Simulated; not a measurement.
## λ, α²F and ρ(T) of TiB2 (P6/mmm)

Question: is the lattice of TiB2 (P6/mmm) stable, and if so, what are its coupling constant and resistivity?

Method: DFT PBE, scalar-relativistic, plane waves, PAW; PAW set soft_1.

## Step 1: Set-up

Symmetry: P6/mmm, No. 191, hexagonal system. The conventional cell has a = 3.029 Å, b = 3.029 Å, c = 3.228 Å, α = 90.00°, β = 90.00°, γ = 120.00°. Nearest to Ti lie 12 B at 2.38 Å. Nearest to B lie 3 B at 1.75 Å and 6 Ti at 2.38 Å. Farther neighbours are not listed.

## Step 2: A first look on a coarse mesh

One cheap point first: pressure, gap and cost.

input.yaml

```yaml
crystal:
  lattice:
    - [3.0292, 0.0, 0.0]
    - [-1.5146, 2.6233641531, 0.0]
    - [0.0, 0.0, 3.2284]
  atoms:
    - { symbol: Ti, position: [0.0, 0.0, 0.0] }
    - { symbol: B, position: [0.3333333333, 0.6666666667, 0.5] }
    - { symbol: B, position: [0.6666666667, 0.3333333333, 0.5] }
kpoints:
  mp_grid: { grid: [6, 6, 6] }
hamiltonian:
  xc: pbe
  pseudopotentials: { kind: paw, paw: { folder: soft_1 } }
scf:
  occupations: { method: gaussian, width: 0.1 }
output:
  forces: true
  stress: true
  eigenvalues: true
```

Command:

```sh
$ dft run input.yaml --threads 16 --pin off --max-ram 92160MiB --backend cuda --events-out ev --progress --plain --runs-dir out --max-vram 78GiB
```

Numbers of over 12 decimals in the logs are rounded to 6 here.

The program printed:

```text
[the first part of the log is left out]
E sigma→0 (E₀):  -2814.652126 eV
Entropy (-TS):   -0.005255 eV (-1.752 meV/atom)
Fermi energy:    14.864723 eV
--- Per-component energies (eV) ---
  E_band       = -94.896533
  E_kinetic    = 383.549364
  E_local      = -840.469559  (includes V_loc(G=0)·N_el)
  E_nonlocal   = 75.645148
  E_hartree    = 345.527407
  E_xc         = -184.515660
  E_vxc        = -226.417369  (∫ρ·V_xc dr)
  E_paw        = -1198.203203  (= ΣΔE_a)
  E_vpaw       = -178.258597  (= ΣTr[D̂ρ^β])
  E_aug_tail   = -0.000076  (compensation charges beyond the density's cutoff)
  E_ewald      = -1396.182920
  E_smearing   = -0.005255  (= −TS)
  E_closure    = 0.000000  (closes the sum)
  Σ components = -2814.654754   (vs F -2814.654754, Δ=0.00e0)
--- Forces (eV/Å), atoms counted from 1 ---
  atom   1  Ti     0.00000000     0.00000000     0.00000000
  atom   2  B      0.00000000    -0.00000000     0.00000000
  atom   3  B      0.00000000     0.00000000     0.00000000
  max |Σ_I F_I| component: 9.25e-17 eV/Å
--- Stress (GPa, compression-positive) ---
        1.348426       0.000000      -0.000000
        0.000000       1.348426      -0.000000
       -0.000000      -0.000000      -1.246190
  P = ⅓ Tr σ = 0.4836 GPa (4.836 kbar)
--- Band table (eV; the first three rows and the last of 28) ---
  k-point 0: bands = ["-41.8202", "-18.2000", "-17.8619", "-17.8619", "1.5917", "12.4973", "12.4973", "12.7708", "12.9799", "16.9927", "16.9927", "18.7604", "18.7604"]
  k-point 1: bands = ["-41.8166", "-18.2507", "-17.8579", "-17.8579", "1.9508", "10.6801", "12.7885", "12.7885", "14.7150", "16.2463", "16.2463", "18.1515", "18.1515"]
  k-point 2: bands = ["-41.8092", "-18.3508", "-17.8498", "-17.8498", "2.8551", "8.5649", "13.6208", "13.6208", "15.2851", "15.2851", "16.1177", "16.7406", "16.7406"]
  k-point 27: bands = ["-41.7448", "-18.2935", "-18.1157", "-18.1157", "6.5294", "6.5294", "9.3688", "11.9404", "11.9404", "17.6023", "19.3350", "19.3350", "19.6091"]
```

Wall time 2.8 s (1 × NVIDIA GB200 with 16 threads of Arm Neoverse V2, shared host); peak memory 1.1 GiB.

This step gave:

```yaml
pressure: 0.4836 GPa
volume_per_atom: 8.552 Å³/atom
metallic_on_mesh: yes
gap_on_the_k_mesh: 0 eV
```

The start is at 0.48 GPa on this mesh and has no gap.

## Step 3: Relaxing cell and atoms

Lattice constant and positions set the bands and the force constants, so the cell is relaxed first.

Changes to input.yaml since step 2:

```diff
@@ -10,3 +10,3 @@
 kpoints:
-  mp_grid: { grid: [6, 6, 6] }
+  mp_grid: { grid: [12, 12, 10] }
 hamiltonian:
@@ -20 +20,6 @@
   eigenvalues: true
+relax:
+  adjacent_minimum: "off"
+  f_tol: 0.005
+  max_steps: 80
+  cell: { stress_tol: 0.05 }
```

The program printed:

```text
[...]
Crystal: 3 atoms, lattice volume = 25.655 Å³
Basis set: ecut = 420 eV, 503 PW (Γ), exchange–correlation on 48×48×48 points (8 copies of the dense FFT grid, shifted against one another)
Bands: 13, of which v1, the nominal top of the filled ones, is band 9 counted from 1 (8 counted from 0)
Symmetry: 24 space group operations
[...]
k-points: 114 of 1440
[...]
SCF iter   1: F=—  HF=-2815.930374 eV  |F-HF|=—  |Δ(HF+E_count)|=         —  Δρ=1.07e-1  dr2=4.76e0  ethr=3.10e-3  ⟨swp⟩=4.5  Hψ=7048  notcnv=0
[...]
SCF iter   2: F=—  HF=-2815.257179 eV  |F-HF|=—  |Δ(HF+E_count)|=   6.73e-1  Δρ=7.10e-2  dr2=2.24e0  ethr=3.10e-3  ⟨swp⟩=2.0  Hψ=2842  notcnv=0
[...]
SCF iter   7: F=-2814.698260 eV  HF=-2814.698260 eV  |F-HF|=2.36e-8  |Δ(HF+E_count)|=   5.69e-8  Δρ=9.58e-6  dr2=2.39e-8  ethr=5.56e-10  ⟨swp⟩=5.0  Hψ=7785  notcnv=0
SCF 1 converged in 7 iterations: F = -2814.698260 eV  dr2 = 2.39e-8
[...]
relax step   1: F+E_penalty+E_count = -2814.69825995 eV  Δ(F+E_penalty+E_count) = +0.000e0 eV  max|allowed force component| = 4.318e-16 eV/Å  Δτ_max = 0.0000 Å  P = +0.206 GPa  Ω = 25.655 Å³  (7 SCF iters, dr2 threshold 1.00e-7 eV, accepted)
[...]
Crystal: 3 atoms, lattice volume = 25.659 Å³
[...]
iter 1 solved again at ethr=1.90e-7 eV; its pass at ethr=3.10e-3 eV (dr2=3.43e-5 eV) is discarded
[...]
SCF iter   2: F=—  HF=-2814.698354 eV  |F-HF|=—  |Δ(HF+E_count)|=   2.34e-5  Δρ=1.20e-4  dr2=4.57e-6  ethr=1.90e-7  ⟨swp⟩=1.7  Hψ=1629  notcnv=0
[...]
SCF iter   6: F=-2814.698353 eV  HF=-2814.698353 eV  |F-HF|=0.00e0  |Δ(HF+E_count)|=  2.14e-11  Δρ=5.42e-8  dr2=6.48e-13  ethr=1.00e-12  ⟨swp⟩=1.1  Hψ=4339  notcnv=0
SCF 2 converged in 6 iterations: F = -2814.698353 eV  dr2 = 6.48e-13
relax step   2: F+E_penalty+E_count = -2814.69835283 eV  Δ(F+E_penalty+E_count) = -9.287e-5 eV  max|allowed force component| = 2.714e-16 eV/Å  Δτ_max = 0.0000 Å  P = +0.084 GPa  Ω = 25.659 Å³  energy of the carried Pulay correction = -7.684e-6 eV  (6 SCF iters, dr2 threshold 3.00e-7 eV, accepted)
[...]
Crystal: 3 atoms, lattice volume = 25.665 Å³
[...]
SCF iter   7: F=-2814.698350 eV  HF=-2814.698350 eV  |F-HF|=4.55e-13  |Δ(HF+E_count)|=  4.55e-13  Δρ=8.34e-10  dr2=1.70e-16  ethr=1.00e-12  ⟨swp⟩=1.0  Hψ=3420  notcnv=0
SCF 3 converged in 7 iterations: F = -2814.698350 eV  dr2 = 1.70e-16
relax step   3: F+E_penalty+E_count = -2814.69834950 eV  Δ(F+E_penalty+E_count) = +3.325e-6 eV  max|allowed force component| = 6.291e-16 eV/Å  Δτ_max = 0.0000 Å  P = +0.031 GPa  Ω = 25.665 Å³  energy of the carried Pulay correction = -1.333e-5 eV  (7 SCF iters, dr2 threshold 2.95e-8 eV, accepted)
[...]
SCF iter   3: F=-2814.698363 eV  HF=-2814.698363 eV  |F-HF|=9.09e-13  |Δ(HF+E_count)|=  6.32e-10  Δρ=2.12e-7  dr2=4.82e-12  ethr=1.00e-12  ⟨swp⟩=2.1  Hψ=2135  notcnv=0
[...]
SCF iter   7: F=-2814.698363 eV  HF=-2814.698363 eV  |F-HF|=0.00e0  |Δ(HF+E_count)|=  4.55e-13  Δρ=1.78e-10  dr2=6.13e-18  ethr=1.00e-12  ⟨swp⟩=1.6  Hψ=3563  notcnv=0
SCF 4 converged in 7 iterations: F = -2814.698363 eV  dr2 = 6.13e-18
relax step   4: F+E_penalty+E_count = -2814.69836280 eV  Δ(F+E_penalty+E_count) = -1.330e-5 eV  max|allowed force component| = 6.106e-16 eV/Å  Δτ_max = 0.0000 Å  P = +0.032 GPa  Ω = 25.665 Å³  stress off target by 3.18e-2 GPa  SCF on the basis re-selected at this cell (its energy is not comparable with the rows above)  (7 SCF iters)
basis re-selected at this cell: Δ(F+E_penalty+E_count) = -1.330e-5 eV, ΔP = +0.001 GPa vs the last step (what re-selecting the basis moved, of the pressure what is left beyond the Pulay correction that the steps carried, after the strain that the cell walked since its last selection, with what the two solves' SCF thresholds leave and, on support functions, any second-order correction that the steps lacked; it is no m [...]
SCF converged after 7 iterations
Free energy (F): -2814.698363 eV
[...]
Internal energy: -2814.695822 eV  (E = F + TS)
E sigma→0 (E₀):  -2814.697092 eV
Entropy (-TS):   -0.002541 eV (-0.847 meV/atom)
Fermi energy:    15.118502 eV
[...]
--- Stress (GPa, compression-positive) ---
        0.031597       0.000000      -0.000000
        0.000000       0.031597       0.000000
       -0.000000       0.000000       0.031759
  P = ⅓ Tr σ = 0.0317 GPa (0.317 kbar)
--- Band table (eV; the first three rows and the last of 114) ---
  k-point 0: bands = [... 5 lower, 12.4758, 12.4758, 12.7911, 12.9878, 16.9930, 16.9930, 18.7585, 18.7585]
  k-point 1: bands = [... 5 lower, 11.5910, 12.5817, 12.5817, 14.0490, 16.6642, 16.6642, 18.5283, 18.5283]
  k-point 2: bands = [... 5 lower, 10.2379, 12.8948, 12.8948, 15.0516, 16.0189, 16.0189, 17.9042, 17.9042]
  k-point 113: bands = [... 5 lower, 6.5269, 9.3774, 11.9263, 11.9263, 17.6190, 19.3402, 19.3402, 19.5908]
--- Relaxed structure (3 steps of the walk, 3 accepted, 1 SCFs on fresh bases) ---
  F+E_penalty+E_count = -2814.69836280 eV   max|allowed force component| = 6.106e-16 eV/Å   (the final SCF, on the basis selected at the relaxed cell)
  cell:  # Å, volume = 25.6650 Å³
    - [3.031710, 0.0, 0]
    - [-1.515855, 2.625538, 0]
    - [0, 0, 3.224299]
  atoms:
    - { symbol: Ti, position: [0, 0, 0] }
    - { symbol: B, position: [0.333333, 0.666667, 0.5] }
    - { symbol: B, position: [0.666667, 0.333333, 0.5] }
```

Wall time 3.8 s (1 × NVIDIA GB200 with 16 threads); peak memory 1.1 GiB.

Relaxation path:

```tsv
step	energy less that of the first step (eV)	largest force component (eV/Å)	pressure (GPa)	volume (Å³)
1	0.0000	0.0000	0.21	25.66
2	-0.0001	0.0000	0.08	25.66
3	-0.0001	0.0000	0.03	25.67
4*	-0.0001	0.0000	0.03	25.67
```

Relaxation steps marked * repeat the geometry before them on a plane-wave basis chosen anew for their cell, so energy and pressure can jump there.

The run keeps the 24 symmetry operations that it works with, so distortions that break them were not tested.

```tsv
conventional cell, symmetrised	before	after	change
a (Å)	3.029	3.032	+0.1 %
b (Å)	3.029	3.032	+0.1 %
c (Å)	3.228	3.224	-0.1 %
volume (Å³/atom)	8.55	8.56	+0.0 %
```

The relaxed structure:

```
Ti B
1.0
     3.03171    0.00000    0.00000
    -1.51586    2.62554    0.00000
     0.00000    0.00000    3.22430
Ti B
1 2
Direct
  0.00000 0.00000 0.00000
  0.33333 0.66667 0.50000
  0.66667 0.33333 0.50000
```

Numbers from this step:

```
pressure        : 0.03165 GPa
volume per atom : 8.555 Å³/atom
```

The largest force is now zero by symmetry and the largest stress component 0.032 GPa.

## Step 4: Tight relaxation

No force is left; the cell is relaxed once more with another smearing and tight thresholds.

input.yaml, the sections that differ from step 3:

```yaml
crystal:
  lattice:
    - [3.0317103221, 0.0, 0.0]
    - [-1.5158551611, 2.6255381559, 0.0]
    - [0.0, 0.0, 3.2242994752]
  atoms:
    - { symbol: Ti, position: [0.0, 0.0, 0.0] }
    - { symbol: B, position: [0.3333333333, 0.6666666667, 0.5] }
    - { symbol: B, position: [0.6666666667, 0.3333333333, 0.5] }
kpoints:
  mp_grid: { grid: [12, 12, 8] }
scf:
  occupations: { method: methfessel_paxton, width: 0.2 }
relax:
  adjacent_minimum: "off"
  f_tol: 0.001
  max_steps: 60
  cell: { stress_tol: 0.01 }
# hamiltonian, output: as in step 3
```

The program printed:

```text
[the first part of the log is left out]
  E_vxc        = -226.397079  (∫ρ·V_xc dr)
  E_paw        = -1198.193380  (= ΣΔE_a)
  E_vpaw       = -178.248396  (= ΣTr[D̂ρ^β])
  E_aug_tail   = -0.000076  (compensation charges beyond the density's cutoff)
  E_ewald      = -1395.923924
  E_smearing   = -0.000125  (= −TS)
  E_closure    = -0.000000  (closes the sum)
  Σ components = -2814.696883   (vs F -2814.696883, Δ=0.00e0)
[...]
--- Stress (GPa, compression-positive) ---
       -0.000530       0.000000       0.000000
        0.000000      -0.000530       0.000000
        0.000000       0.000000       0.000470
  P = ⅓ Tr σ = -0.0002 GPa (-0.002 kbar)
--- Band table (eV; the first three rows and the last of 95) ---
[...]
--- Relaxed structure (3 steps of the walk, 3 accepted, 1 SCFs on fresh bases) ---
[...]
cell:  # Å, volume = 25.6695 Å³
    - [3.031297, 2.8863556765685245e-11, 0.0]
    - [-1.515648, 2.625180, 0.0]
    - [0.0, 0.0, 3.225742]
  atoms:
    - { symbol: Ti, position: [0, 0, 0.0] }
    - { symbol: B, position: [0.333333, 0.666667, 0.5] }
    - { symbol: B, position: [0.666667, 0.333333, 0.5] }
```

Run time: 4 s. Hardware: 1 × NVIDIA GB200 with 16 threads; peak memory 1 GiB.

Little changed from the start: no atom moved by 0.005 Å and no cell edge by 0.1 %.

This step gave:

```yaml
pressure: -1.97e-4 GPa
volume_per_atom: 8.556 Å³/atom
```

The largest force is now zero by symmetry and the largest stress component 5.3e-4 GPa, small enough for phonons.

(Part 1 of 3 ends here.)

[Logs are printed without paths, hosts, clocks, repeated set-up lines and the standing remarks that a program may print on its own settings, such as how far it seeks lower states.]

[Hosts, paths, dates, database ids (printed as entryN), source tags and the programs' standing remarks are cut or masked in the printed files.]
